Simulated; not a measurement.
## Electron–phonon scattering in TaAs (I4_1md)

Wanted: the electron–phonon coupling λ, α²F(ω) and the phonon-limited resistivity of TaAs (I4_1md), on meshes from cheap to dear.

Method: DFT PBE, scalar-relativistic, plane waves, PAW; PAW set soft_1.

## 1. Set-up

Symmetry: I4_1md, No. 109, tetragonal system. The conventional cell has a = 3.444 Å, b = 3.444 Å, c = 11.736 Å, α = 90.00°, β = 90.00°, γ = 90.00°. Nearest to Ta lie 6 As at 2.61 to 2.62 Å. Nearest to As lie 6 Ta at 2.61 to 2.62 Å. Farther neighbours are not listed.

Coordinates:

```cif
data_structure
_symmetry_space_group_name_H-M 'P 1'
_symmetry_Int_Tables_number 1
_cell_length_a 6.3531
_cell_length_b 6.3531
_cell_length_c 6.3531
_cell_angle_alpha 148.550
_cell_angle_beta 148.550
_cell_angle_gamma 45.074
_cell_volume 69.59
loop_
_atom_site_label
_atom_site_type_symbol
_atom_site_fract_x
_atom_site_fract_y
_atom_site_fract_z
_atom_site_occupancy
Ta1 Ta 0.49997 0.99997 0.50000 1
Ta2 Ta 0.74997 0.74997 0.00000 1
As3 As 0.08263 0.58263 0.50000 1
As4 As 0.33263 0.33263 0.00000 1
```

## 2. Relaxing cell and atoms

Lattice constant and positions set the bands and the force constants, so the cell is relaxed first.

File input.yaml:

```yaml
crystal:
  lattice:
    - [-1.7218133622, 1.7218133622, 5.8679415361]
    - [1.7218133622, -1.7218133622, 5.8679415361]
    - [1.7218133622, 1.7218133622, -5.8679415361]
  atoms:
    - { symbol: Ta, position: [0.4999673, 0.9999673, 0.5] }
    - { symbol: Ta, position: [0.7499673, 0.7499673, 0.0] }
    - { symbol: As, position: [0.08263212, 0.58263212, 0.5] }
    - { symbol: As, position: [0.33263212, 0.33263212, 0.0] }
kpoints:
  mp_grid: { grid: [12, 12, 12] }
hamiltonian:
  xc: pbe
  pseudopotentials: { kind: paw, paw: { folder: soft_1 } }
scf:
  occupations: { method: gaussian, width: 0.1 }
output:
  forces: true
  stress: true
  eigenvalues: true
  write_density: true
  write_potential: true
  elf: true
  volumetric_format: npy
relax:
  adjacent_minimum: "off"
  f_tol: 0.005
  max_steps: 80
  cell: { stress_tol: 0.05 }
```

Command:

```
$ dft run input.yaml --threads 4 --pin off --max-ram 12288MiB --backend cpu --events-out ev --progress --plain --runs-dir out
```

Numbers of over 12 decimals in the logs are rounded to 6 here.

The program printed:

```text
basis.fft_grid_basis auto: the FFT boxes are laid along the combinations [[1, -1, 0], [0, 1, 0], [1, 0, 1]] of the cell's own vectors, 4.870, 6.353 and 3.444 Å long. The dense box has 36×45×24 points. Along the cell's own vectors, as sized, it would have 45×45×45, 2.34 times as many. Of the 8 symmetry operations that the crystal satisfies within crystal.symmetry.tolerance (time reversal apart; of a slab, those that k [...]
Engine: dft, x86_64-unknown-linux-gnu
Pseudopotentials: kind: paw
Pseudopotential: Ta, paw, valence charge 13, recommended cutoff 420 eV (normal), soft_1/Ta.paw
Pseudopotential: As, paw, valence charge 15, recommended cutoff 420 eV (normal), soft_1/As.paw
Functional definition: PBE
  parameter kappa = 0.804
  parameter beta = 0.066725
  exchange = pbe_x(kappa = kappa, mu = beta*pi^2/3)
  correlation = pbe_c(beta = beta)
Crystal: 4 atoms, lattice volume = 69.585 Å³
Basis set: ecut = 420 eV, 1371 PW (Γ), FFT grids on a1−a2, a2, a1+a3, exchange–correlation on 72×90×48 points (8 copies of the dense FFT grid, shifted against one another)
Bands: 34, of which v1, the nominal top of the filled ones, is band 28 counted from 1 (27 counted from 0)
Symmetry: 8 space group operations
Space group: I41md (ITA 109), of the structure as read, at distance tolerance 4.1e-5 Å
k-points: 163 of 1728 (time reversal used)
Non-local potential: Ta, projectors of the file, l = 0: 3, l = 1: 2, l = 2: 2, l = 3: 1
Non-local potential: As, projectors of the file, l = 0: 2, l = 1: 2, l = 2: 3, l = 3: 1
PAW form: soft (Blöchl's): semilocal exchange-correlation on the pseudo side does not see the compensation charge
PAW one-centre angular grid: Ta, 590 points (default); XC on 64 Gauss nodes
PAW one-centre angular grid: As, 590 points (default); XC on 64 Gauss nodes
Initial density: superposition of atomic densities (chi_scale 0.1, normalization cell, long waves kept (reshape's long-wave potential 0.00 eV rms))
Initial wavefunctions: pseudopotential atomic-orbital guess
Functional: x = pbe(κ = 0.804, μ = 0.219515), c = pbe(β = 0.066725)
SCF iter   1: F=—  HF=-29581.355006 eV  |F-HF|=—  |Δ(HF+E_count)|=         —  Δρ=4.30e-2  dr2=1.43e0  ethr=3.10e-3  ⟨swp⟩=5.1  Hψ=19388  notcnv=0
preconditioner: auto → Kerker (q_TF=auto, 2.631 Å⁻¹)  [metal: Δε(μ)=0.008 eV  Ē_g=7.323 eV  σ=0.100 eV  W_gap=0.04  n_scr=24 (ndim 8)  ℏωp=19.9 eV  f_vac=0.000  D(μ)=0.63/eV (n_scr^D=2)]
SCF iter   2: F=—  HF=-29581.080918 eV  |F-HF|=—  |Δ(HF+E_count)|=   2.74e-1  Δρ=2.58e-2  dr2=4.96e-1  ethr=2.55e-3  ⟨swp⟩=2.0  Hψ=7573  notcnv=0  defer=227
SCF iter   3: F=—  HF=-29580.944500 eV  |F-HF|=—  |Δ(HF+E_count)|=   1.36e-1  Δρ=5.04e-3  dr2=2.01e-2  ethr=8.87e-4  ⟨swp⟩=2.1  Hψ=10282  notcnv=0  defer=227
SCF iter   4: F=—  HF=-29580.928056 eV  |F-HF|=—  |Δ(HF+E_count)|=   1.64e-2  Δρ=1.98e-3  dr2=3.22e-3  ethr=3.59e-5  ⟨swp⟩=2.0  Hψ=10301  notcnv=0  defer=227
SCF iter   5: F=—  HF=-29580.928195 eV  |F-HF|=—  |Δ(HF+E_count)|=   1.39e-4  Δρ=5.76e-4  dr2=2.75e-4  ethr=5.75e-6  ⟨swp⟩=3.0  Hψ=9600  notcnv=0  defer=227
SCF iter   6: F=—  HF=-29580.928151 eV  |F-HF|=—  |Δ(HF+E_count)|=   4.34e-5  Δρ=1.09e-4  dr2=1.02e-5  ethr=4.91e-7  ⟨swp⟩=2.0  Hψ=9553  notcnv=0  defer=227
SCF iter   7: F=—  HF=-29580.928155 eV  |F-HF|=—  |Δ(HF+E_count)|=   4.32e-6  Δρ=3.42e-5  dr2=6.82e-7  ethr=1.82e-8  ⟨swp⟩=2.0  Hψ=9444  notcnv=0  defer=227
SCF iter   8: F=-29580.928155 eV  HF=-29580.928156 eV  |F-HF|=1.42e-8  |Δ(HF+E_count)|=   2.15e-8  Δρ=5.43e-6  dr2=2.49e-8  ethr=1.79e-10  ⟨swp⟩=12.9  Hψ=44850  notcnv=0
SCF 1 converged in 8 iterations: F = -29580.928155 eV  dr2 = 2.49e-8
  Residual-converged pass: ⟨swp⟩=1.0  Hψ=6200  notcnv=0  max |occ|·‖R‖ = 7.1e-9 eV (tolerance 1.0e-8 eV)  dr2=2.49e-8  dr2_onsite=2.04e-8  max |Δocc| = 2.6e-11
  greatest PAW one-centre occupation: 0.999 electrons in one spin orbital (limit 2), on the As atom at site 2 (counted from 0), in its partial waves of l = 2
relax step   1: F+E_penalty+E_count = -29580.92815549 eV  Δ(F+E_penalty+E_count) = +0.000e0 eV  max|allowed force component| = 2.400e-2 eV/Å  Δτ_max = 0.0000 Å  P = +2.165 GPa  Ω = 69.585 Å³  (8 SCF iters, dr2 threshold 1.00e-7 eV, accepted)
Crystal: 4 atoms, lattice volume = 71.312 Å³
Basis set: ecut = 420 eV, 1395 PW (Γ), FFT grids on a1−a2, a2, a1+a3, exchange–correlation on 72×90×48 points (8 copies of the dense FFT grid, shifted against one another)
Initial density: handed on by an earlier stage of this run
Initial wavefunctions: those handed on with the density
iter 1 solved again at ethr=5.49e-6 eV; its pass at ethr=3.10e-3 eV (dr2=3.08e-3 eV) is discarded
SCF iter   1: F=—  HF=-29580.927214 eV  |F-HF|=—  |Δ(HF+E_count)|=         —  Δρ=1.70e-3  dr2=3.09e-3  ethr=5.49e-6  ⟨swp⟩=1.1  Hψ=29259  notcnv=0
preconditioner: auto → Kerker (q_TF=auto, 2.621 Å⁻¹)  [metal: Δε(μ)=0.027 eV  Ē_g=7.348 eV  σ=0.100 eV  W_gap=0.15  n_scr=24 (ndim 8)  ℏωp=19.7 eV  f_vac=0.000  D(μ)=0.49/eV (n_scr^D=2)]
SCF iter   2: F=—  HF=-29580.926599 eV  |F-HF|=—  |Δ(HF+E_count)|=   6.15e-4  Δρ=9.98e-4  dr2=1.08e-3  ethr=5.49e-6  ⟨swp⟩=1.6  Hψ=5669  notcnv=0
SCF iter   3: F=—  HF=-29580.926292 eV  |F-HF|=—  |Δ(HF+E_count)|=   3.06e-4  Δρ=1.76e-4  dr2=2.84e-5  ethr=1.93e-6  ⟨swp⟩=2.0  Hψ=7165  notcnv=0
SCF iter   4: F=—  HF=-29580.926291 eV  |F-HF|=—  |Δ(HF+E_count)|=   1.86e-6  Δρ=4.62e-5  dr2=1.94e-6  ethr=5.07e-8  ⟨swp⟩=2.0  Hψ=9573  notcnv=0
SCF iter   5: F=—  HF=-29580.926290 eV  |F-HF|=—  |Δ(HF+E_count)|=   1.74e-7  Δρ=2.02e-5  dr2=4.39e-7  ethr=3.47e-9  ⟨swp⟩=2.0  Hψ=9786  notcnv=0
SCF iter   6: F=-29580.926290 eV  HF=-29580.926290 eV  |F-HF|=6.55e-8  |Δ(HF+E_count)|=   3.35e-7  Δρ=9.96e-6  dr2=1.05e-7  ethr=7.14e-10  ⟨swp⟩=8.1  Hψ=42971  notcnv=0
SCF 2 converged in 6 iterations: F = -29580.926290 eV  dr2 = 1.05e-7
  greatest PAW one-centre occupation: 0.999 electrons in one spin orbital (limit 2), on the As atom at site 3 (counted from 0), in its partial waves of l = 2
relax step   2: F+E_penalty+E_count = -29580.92628996 eV  Δ(F+E_penalty+E_count) = +1.866e-3 eV  max|allowed force component| = 3.132e-2 eV/Å  Δτ_max = 0.0046 Å  P = -2.336 GPa  Ω = 71.312 Å³  energy of the carried Pulay correction = -3.750e-4 eV  (6 SCF iters, dr2 threshold 4.00e-7 eV, rejected (line search))
Crystal: 4 atoms, lattice volume = 70.396 Å³
iter 1 solved again at ethr=1.21e-6 eV; its pass at ethr=3.10e-3 eV (dr2=6.78e-4 eV) is discarded
SCF iter   1: F=—  HF=-29580.934313 eV  |F-HF|=—  |Δ(HF+E_count)|=         —  Δρ=8.50e-4  dr2=7.80e-4  ethr=1.21e-6  ⟨swp⟩=2.0  Hψ=25730  notcnv=0
preconditioner: auto → Kerker (q_TF=auto, 2.626 Å⁻¹)  [metal: Δε(μ)=0.025 eV  Ē_g=7.412 eV  σ=0.100 eV  W_gap=0.14  n_scr=24 (ndim 8)  ℏωp=19.8 eV  f_vac=0.000  D(μ)=0.48/eV (n_scr^D=2)]
SCF iter   2: F=—  HF=-29580.934156 eV  |F-HF|=—  |Δ(HF+E_count)|=   1.56e-4  Δρ=4.99e-4  dr2=2.73e-4  ethr=1.21e-6  ⟨swp⟩=1.9  Hψ=5806  notcnv=0
SCF iter   3: F=—  HF=-29580.934081 eV  |F-HF|=—  |Δ(HF+E_count)|=   7.56e-5  Δρ=8.58e-5  dr2=6.58e-6  ethr=4.87e-7  ⟨swp⟩=2.0  Hψ=7173  notcnv=0
SCF iter   4: F=—  HF=-29580.934081 eV  |F-HF|=—  |Δ(HF+E_count)|=   2.38e-7  Δρ=2.11e-5  dr2=4.33e-7  ethr=1.17e-8  ⟨swp⟩=2.0  Hψ=6872  notcnv=0
SCF iter   5: F=—  HF=-29580.934081 eV  |F-HF|=—  |Δ(HF+E_count)|=   4.78e-7  Δρ=6.19e-6  dr2=2.98e-8  ethr=7.74e-10  ⟨swp⟩=2.0  Hψ=9782  notcnv=0
SCF iter   6: F=—  HF=-29580.934081 eV  |F-HF|=—  |Δ(HF+E_count)|=   1.46e-8  Δρ=3.17e-6  dr2=6.27e-9  ethr=5.32e-11  ⟨swp⟩=2.0  Hψ=9759  notcnv=0
SCF iter   7: F=—  HF=-29580.934081 eV  |F-HF|=—  |Δ(HF+E_count)|=   2.58e-9  Δρ=9.12e-7  dr2=7.03e-10  ethr=1.12e-11  ⟨swp⟩=2.0  Hψ=9778  notcnv=0
SCF iter   8: F=—  HF=-29580.934081 eV  |F-HF|=—  |Δ(HF+E_count)|=  7.64e-11  Δρ=2.98e-7  dr2=7.66e-11  ethr=1.25e-12  ⟨swp⟩=2.0  Hψ=9781  notcnv=0
SCF iter   9: F=-29580.934081 eV  HF=-29580.934081 eV  |F-HF|=7.28e-12  |Δ(HF+E_count)|=  1.09e-11  Δρ=7.33e-8  dr2=2.07e-12  ethr=1.00e-12  ⟨swp⟩=6.0  Hψ=24828  notcnv=0
SCF 3 converged in 9 iterations: F = -29580.934081 eV  dr2 = 2.07e-12
relax step   3: F+E_penalty+E_count = -29580.93408142 eV  Δ(F+E_penalty+E_count) = -5.926e-3 eV  max|allowed force component| = 2.294e-3 eV/Å  Δτ_max = 0.0024 Å  P = -0.039 GPa  Ω = 70.396 Å³  energy of the carried Pulay correction = -1.772e-4 eV  (9 SCF iters, accepted)
[...]
relax step   4: F+E_penalty+E_count = -29580.93408968 eV  Δ(F+E_penalty+E_count) = -8.255e-6 eV  max|allowed force component| = 3.239e-3 eV/Å  Δτ_max = 0.0003 Å  P = +0.006 GPa  Ω = 70.381 Å³  energy of the carried Pulay correction = -1.739e-4 eV  (6 SCF iters, accepted)
Initial wavefunctions: pseudopotential atomic-orbital guess (no wavefunctions were taken with the density)
iter 1 solved again at ethr=4.02e-8 eV; its pass at ethr=3.10e-3 eV (dr2=2.25e-5 eV) is discarded
SCF iter   1: F=—  HF=-29580.934262 eV  |F-HF|=—  |Δ(HF+E_count)|=         —  Δρ=3.43e-5  dr2=4.55e-8  ethr=4.02e-8  ⟨swp⟩=3.2  Hψ=35505  notcnv=0
SCF iter   2: F=—  HF=-29580.934267 eV  |F-HF|=—  |Δ(HF+E_count)|=   4.98e-6  Δρ=1.78e-5  dr2=1.53e-8  ethr=8.12e-11  ⟨swp⟩=2.1  Hψ=9966  notcnv=0
SCF iter   3: F=—  HF=-29580.934268 eV  |F-HF|=—  |Δ(HF+E_count)|=   5.69e-7  Δρ=2.58e-6  dr2=5.09e-10  ethr=2.72e-11  ⟨swp⟩=2.8  Hψ=10531  notcnv=0
SCF iter   4: F=—  HF=-29580.934268 eV  |F-HF|=—  |Δ(HF+E_count)|=   8.60e-9  Δρ=5.49e-7  dr2=5.47e-11  ethr=1.00e-12  ⟨swp⟩=2.0  Hψ=9609  notcnv=0
iter 5 did not close the SCF: its close was put off for the readings that it lacked (scf_convergence_deferred on its scf_iter line)
SCF iter   5: F=-29580.934268 eV  HF=-29580.934268 eV  |F-HF|=2.18e-11  |Δ(HF+E_count)|=  4.22e-10  Δρ=5.37e-8  dr2=1.57e-12  ethr=1.00e-12  ⟨swp⟩=1.0  Hψ=5542  notcnv=0
iter 6 did not close the SCF: its close was put off for the readings that it lacked (scf_convergence_deferred on its scf_iter line)
SCF iter   6: F=-29580.934268 eV  HF=-29580.934268 eV  |F-HF|=0.00e0  |Δ(HF+E_count)|=    0.00e0  Δρ=1.06e-8  dr2=9.96e-14  ethr=1.00e-12  ⟨swp⟩=1.0  Hψ=5542  notcnv=0
iter 7 did not close the SCF: its close was put off for the readings that it lacked (scf_convergence_deferred on its scf_iter line)
SCF iter   7: F=-29580.934268 eV  HF=-29580.934268 eV  |F-HF|=1.46e-11  |Δ(HF+E_count)|=  2.18e-11  Δρ=3.23e-9  dr2=1.15e-14  ethr=1.00e-12  ⟨swp⟩=1.0  Hψ=5542  notcnv=0
iter 8 did not close the SCF: its close was put off for the readings that it lacked (scf_convergence_deferred on its scf_iter line)
SCF iter   8: F=-29580.934268 eV  HF=-29580.934268 eV  |F-HF|=0.00e0  |Δ(HF+E_count)|=  7.28e-12  Δρ=6.14e-10  dr2=2.92e-16  ethr=1.00e-12  ⟨swp⟩=1.0  Hψ=5542  notcnv=0
SCF iter   9: F=-29580.934268 eV  HF=-29580.934268 eV  |F-HF|=1.46e-11  |Δ(HF+E_count)|=  1.46e-11  Δρ=1.44e-10  dr2=1.70e-17  ethr=1.00e-12  ⟨swp⟩=2.0  Hψ=14927  notcnv=0
SCF 5 converged in 9 iterations: F = -29580.934268 eV  dr2 = 1.70e-17
relax step   5: F+E_penalty+E_count = -29580.93426769 eV  Δ(F+E_penalty+E_count) = -1.780e-4 eV  max|allowed force component| = 3.241e-3 eV/Å  Δτ_max = 0.0000 Å  P = +0.007 GPa  Ω = 70.381 Å³  stress off target by 2.62e-2 GPa  SCF on the basis re-selected at this cell (its energy is not comparable with the rows above)  (9 SCF iters)
basis re-selected at this cell: Δ(F+E_penalty+E_count) = -1.780e-4 eV, ΔP = +0.001 GPa vs the last step (what re-selecting the basis moved, of the pressure what is left beyond the Pulay correction that the steps carried, after the strain that the cell walked since its last selection, with what the two solves' SCF thresholds leave and, on support functions, any second-order correction that the steps lacked; it is no m [...]
SCF converged after 9 iterations
Free energy (F): -29580.934268 eV
Harris-Foulkes:  -29580.934268 eV  (|F-HF|=1.46e-11)
Internal energy: -29580.931910 eV  (E = F + TS)
E sigma→0 (E₀):  -29580.933089 eV
Entropy (-TS):   -0.002358 eV (-0.589 meV/atom)
Fermi energy:    16.441009 eV
--- Per-component energies (eV) ---
  E_band       = -586.749210
  E_kinetic    = 984.475945
  E_local      = -4602.878983  (includes V_loc(G=0)·N_el)
  E_nonlocal   = -807.915050
  E_hartree    = 2445.064287
  E_xc         = -785.430257
  E_vxc        = -617.970430  (∫ρ·V_xc dr)
  E_paw        = -20637.402315  (= ΣΔE_a)
  E_vpaw       = -432.589468  (= ΣTr[D̂ρ^β])
  E_aug_tail   = 0.000202  (compensation charges beyond the density's cutoff)
  E_ewald      = -6176.845739
  E_smearing   = -0.002358  (= −TS)
  E_closure    = -0.000000  (closes the sum)
  Σ components = -29580.934268   (vs F -29580.934268, Δ=0.00e0)
--- Forces (eV/Å), atoms counted from 1 ---
  atom   1  Ta     0.00000000    -0.00000000     0.00324114
  atom   2  Ta    -0.00000000    -0.00000000     0.00324114
  atom   3  As     0.00000000     0.00000000    -0.00324114
  atom   4  As    -0.00000000     0.00000000    -0.00324114
  max |Σ_I F_I| component: 9.34e-9 eV/Å
--- Stress (GPa, compression-positive) ---
       -0.002074       0.000000      -0.000000
        0.000000      -0.002074      -0.000000
       -0.000000       0.000000       0.026199
  P = ⅓ Tr σ = 0.0074 GPa (0.074 kbar)
--- Band table (eV; the first three rows and the last of 163) ---
  k-point 0: bands = [... 24 lower, 14.1307, 14.5375, 14.7981, 14.7981, 17.3216, 17.9846, 18.7505, 19.4591, ... 2 higher]
  k-point 1: bands = [... 24 lower, 13.8410, 14.3611, 14.9515, 15.1354, 17.0232, 17.6025, 18.9205, 19.1041, ... 2 higher]
  k-point 2: bands = [... 24 lower, 13.3316, 14.6408, 15.4092, 15.5579, 16.7599, 16.8233, 18.6024, 19.2840, ... 2 higher]
  k-point 162: bands = [... 24 lower, 13.6884, 13.6884, 15.4699, 15.4699, 17.6346, 17.6346, 18.7099, 18.7099, ... 2 higher]
--- Relaxed structure (4 steps of the walk, 3 accepted, 1 SCFs on fresh bases) ---
  F+E_penalty+E_count = -29580.93426769 eV   max|allowed force component| = 3.241e-3 eV/Å   (the final SCF, on the basis selected at the relaxed cell)
  cell:  # Å, volume = 70.3805 Å³
    - [-1.731194, 1.731194, 5.870848]
    - [1.731194, -1.731194, 5.870848]
    - [1.731194, 1.731194, -5.870848]
  atoms:
    - { symbol: Ta, position: [0.500147, 1.000147, 0.500000] }
    - { symbol: Ta, position: [0.750147, 0.750147, 0] }
    - { symbol: As, position: [0.082453, 0.582453, 0.500000] }
    - { symbol: As, position: [0.332453, 0.332453, 0] }
```

Elapsed: 39 s, on 4 threads of Intel Xeon Platinum 8488C (Sapphire Rapids), shared host; peak memory 0.68 GiB; 2.5 min of CPU time.

Relaxation path:

```
step  energy less that of the first step (eV)  largest force component (eV/Å)  pressure (GPa)  volume (Å³)
   1                                   0.0000                          0.0240            2.17        69.59
   2                                   0.0019                          0.0313           -2.34        71.31
   3                                  -0.0059                          0.0023           -0.04        70.40
   4                                  -0.0059                          0.0032            0.01        70.38
  5*                                  -0.0061                          0.0032            0.01        70.38
```

Relaxation steps marked * repeat the geometry before them on a plane-wave basis chosen anew for their cell, so energy and pressure can jump there. Relaxation step 2 was tried and not accepted.

The run keeps the 8 symmetry operations that it works with, so distortions that break them were not tested.

```
conventional cell, symmetrised  before   after  change
                         a (Å)   3.444   3.462  +0.5 %
                         b (Å)   3.444   3.462  +0.5 %
                         c (Å)  11.736  11.742  +0.0 %
              volume (Å³/atom)   17.40   17.60  +1.1 %
```

Final coordinates:

```cif
data_structure
_symmetry_space_group_name_H-M 'P 1'
_symmetry_Int_Tables_number 1
_cell_length_a 6.3609
_cell_length_b 6.3609
_cell_length_c 6.3609
_cell_angle_alpha 148.414
_cell_angle_beta 148.414
_cell_angle_gamma 45.275
_cell_volume 70.38
loop_
_atom_site_label
_atom_site_type_symbol
_atom_site_fract_x
_atom_site_fract_y
_atom_site_fract_z
_atom_site_occupancy
Ta1 Ta 0.50015 0.00015 0.50000 1
Ta2 Ta 0.75015 0.75015 0.00000 1
As3 As 0.08245 0.58245 0.50000 1
As4 As 0.33245 0.33245 0.00000 1
```

This step gave:

```
pressure          : 0.007351 GPa
volume per atom   : 17.60 Å³/atom
metallic on mesh  : yes
gap on the k-mesh : 0 eV
```

ELF in the ac plane of the conventional cell at fractional y = 0.500, with atoms of Ta and As within 0.2 Å of it. It is the smooth field of the valence electrons, not physical close to the nuclei.

Ten even steps from '0' (0.07) to '9' (0.71), each cell a mean:
```
53137976896224
76433566643356
66653211224566
33222222222233
88621122211478
37962123213895
68952356423797
65435789864346
12478866788632
24787310158853
24787421268853
34577766777653
65443444433445
98742000013578
66775200136776
01577521367731
13689743589852
67898654578886
44455555555544
00013567642100
00013566542100
11111233321111
32114788863123
43138953797223
```
Columns run along a (3.5 Å), rows up along c (11.7 Å), edges of the conventional cell, whose origin can differ from the input's. Atoms in or near the plane, at fractional coordinates: Ta at (0.00, 0.75), Ta at (0.50, 0.00), As at (0.00, 0.33), As at (0.50, 0.58).

Electrostatic potential energy in the ac plane of the conventional cell at fractional y = 0.500, with atoms of Ta and As within 0.2 Å of it. With pseudopotentials it is smooth inside the atoms' cores, unlike the true potential.

Ten even steps from '0' (-42 eV) to '9' (20 eV), each cell a mean:
```
99864100025799
99987654568899
99999888899999
78899999999888
23578999987642
00147899986300
00257899986410
45678888888765
88887677767888
99876899986899
99976899976899
99998766678999
99999999999999
88999999999988
77679999998767
99868999997689
99768999997689
77789999999877
99999999999999
99999999999999
99999999999999
99998887889999
99886422357899
99863000014789
```
Columns run along a (3.5 Å; values clipped at the 3rd and 97th percentile), rows up along c (11.7 Å), edges of the conventional cell, whose origin can differ from the input's. Atoms in or near the plane, at fractional coordinates: Ta at (0.00, 0.75), Ta at (0.50, 0.00), As at (0.00, 0.33), As at (0.50, 0.58).

Valence density in the ac plane of the conventional cell at fractional y = 0.500, with atoms of Ta and As within 0.2 Å of it. It is the smooth field of the valence electrons, not physical close to the nuclei.

Values in e/Å³, 24 rows by 14 columns, each cell a mean:
```
 0  0  0  1  2  4  4  4  4  3  1  0  0  0
 0  0  0  0  0  1  1  2  1  1  0  0  0  0
 0  0  0  0  0  0  0  0  0  0  0  0  0  0
 0  0  0  0  0  0  0  0  0  0  0  0  0  0
 3  2  1  1  0  0  0  0  0  0  0  1  2  3
 4  4  4  2  0  0  0  0  0  0  1  2  4  4
 4  4  3  1  0  0  0  0  0  0  1  2  4  4
 2  1  1  1  0  0  0  0  0  0  0  1  1  2
 0  0  0  0  1  1  2  3  2  1  1  0  0  0
 0  0  0  1  1  7 22 30 16  3  1  0  0  0
 0  0  0  1  1  5 14 20 11  2  1  0  0  0
 0  0  0  0  0  1  1  1  1  1  0  0  0  0
 0  0  0  0  0  0  0  0  0  0  0  0  0  0
 0  0  0  0  0  0  0  0  0  0  0  0  0  0
 3  2  1  0  0  0  0  0  0  0  0  0  1  2
30 16  3  1  0  0  0  0  0  0  1  1  7 22
20 11  2  1  0  0  0  0  0  0  1  1  5 14
 1  1  1  0  0  0  0  0  0  0  0  0  1  1
 0  0  0  0  0  0  0  0  0  0  0  0  0  0
 0  0  0  0  0  0  0  0  0  0  0  0  0  0
 0  0  0  0  0  0  0  0  0  0  0  0  0  0
 0  0  0  0  0  0  0  0  0  0  0  0  0  0
 0  0  0  0  1  2  3  3  2  1  1  0  0  0
 0  0  0  1  2  4  4  4  4  4  2  0  0  0
```
Columns run along a (3.5 Å), rows up along c (11.7 Å), edges of the conventional cell, whose origin can differ from the input's. Atoms in or near the plane, at fractional coordinates: Ta at (0.00, 0.75), Ta at (0.50, 0.00), As at (0.00, 0.33), As at (0.50, 0.58).

The largest force is now 0.0032 eV/Å and the largest stress component 0.026 GPa.

(Part 1 of 4 ends here.)

[Logs are printed without paths, hosts, clocks, repeated set-up lines and the standing remarks that a program may print on its own settings, such as how far it seeks lower states.]

[Hosts, paths, dates, database ids (printed as entryN), source tags and the programs' standing remarks are cut or masked in the printed files.]
